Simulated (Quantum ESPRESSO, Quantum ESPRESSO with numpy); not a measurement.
# CdPbS2 (invented, CuAu-ordered zincblende type): Seebeck coefficient, 600 K against p-type doping, fitted and tested on a withheld row

System: CdPbS2 (invented, CuAu-ordered zincblende type), 1 Cd, 1 Pb and 2 S in the cell, space group P-4m2. Cell as run: a = 4.309, b = 4.309, c = 6.315 Å, angles 90.0, 90.0, 90.0°, 4 atoms. From the study “Carriers in CdPbS2 (invented, CuAu-ordered zincblende type)”.

Method: DFT PBEsol, scalar-relativistic, plane waves, GBRV ultrasoft pseudopotentials (Quantum ESPRESSO 7.5). Settings shared by all rows: cutoff 40 Ry. Semilocal functionals usually give gaps that are too small, and light masses that are too light along with them. Spin–orbit coupling is left out, which can shift and split bands of the heavier elements. The structure was built on a prototype and is not known to exist; its stability against other structures was not tested.

Mean of the diagonal.

Results; the value marked ? is withheld:

```csv
p-type doping (cm⁻³),"Seebeck coefficient, 600 K (μV/K)"
1.000e17,834.0
1.000e18,639.7
3.000e18,545.7
1.000e19,444.1
3.000e19,355.4
1.000e20,270.1
3.000e20,?
1.000e21,159.1
```

Fit the rows given and predict the Seebeck coefficient, 600 K at p-type doping = 3.000e20 cm⁻³.

**Law.** For a non-degenerate semiconductor the Seebeck coefficient moves by (k/e) ln 10 = 198 μV/K for each decade of carriers, a straight line in log10 n. Only rows with |S| over 200 μV/K (a picked bound, near the onset of degeneracy) and past any maximum of |S| are used. In symbols, S = c0 + c1 log10 n, with Seebeck coefficient, 600 K in μV/K.

**Fit.** Least squares on 6 rows: the means are 18.659 for log10 n and 514.833 for the value; the sums about the means are Sxx = 5.80337 and Sxy = -1100.13. So c1 = Sxy/Sxx = -189.567 and c0 = 514.833 − c1 × 18.659 = 4051.96.

```csv
p-type doping (cm⁻³),log10 n,computed,fit,computed − fit
1.000e17,17,834.0,829.32,4.68
1.000e18,18,639.7,639.75,-0.05
3.000e18,18.477,545.7,549.33,-3.63
1.000e19,19,444.1,450.19,-6.09
3.000e19,19.477,355.4,359.76,-4.36
1.000e20,20,270.1,260.62,9.48
```

The slope is -190 μV/K a decade, 96 % of the non-degenerate 198.

**Prediction.** At p-type doping = 3.000e20 cm⁻³, log10 n = 20.477, so the law predicts 170.20 μV/K. The computed value is 211.9 μV/K, 41.70 above the prediction (24.5 % of it). The row lies beyond the fitted rows, so this is an extrapolation. The miss is 7.6 times the rms residual of the fit, 5.49.

So the prediction fails: the law follows the fitted rows but not this one.

Wall times in the study that this comes from, which may hold more runs than are used here (Quantum ESPRESSO's pw.x, PBEsol, CdPbS2, 4 atoms, cutoff 40 Ry), all on 4 MPI ranks of Arm Neoverse V1, shared host:

| run | k-mesh | dense mesh | runs | wall time |
| --- | --- | --- | --- | --- |
| SCF | 4×4×4 | – | 1 | 8.7 s |
| cell relaxation | 10×10×6 | – | 1 | 9.4 min |
| SCF | 10×10×6 | – | 1 | 62 s |
| states at fixed density | 14×14×10 | 14×14×10 | 1 | 3.2 min |
| bands at fixed density | – | – | 2 | 57 s to 3.4 min each |

Each time is that of one step. Some steps read the files of earlier runs, which need not all be listed here.

[Launcher and loader lines and one remark on files are left out of these logs.]

[Logs are printed without paths, hosts, clocks, repeated set-up lines and the standing remarks that a program may print on its own settings, such as how far it seeks lower states.]

[Hosts, paths, dates, database ids (printed as entryN), source tags and the programs' standing remarks are cut or masked in the printed files.]
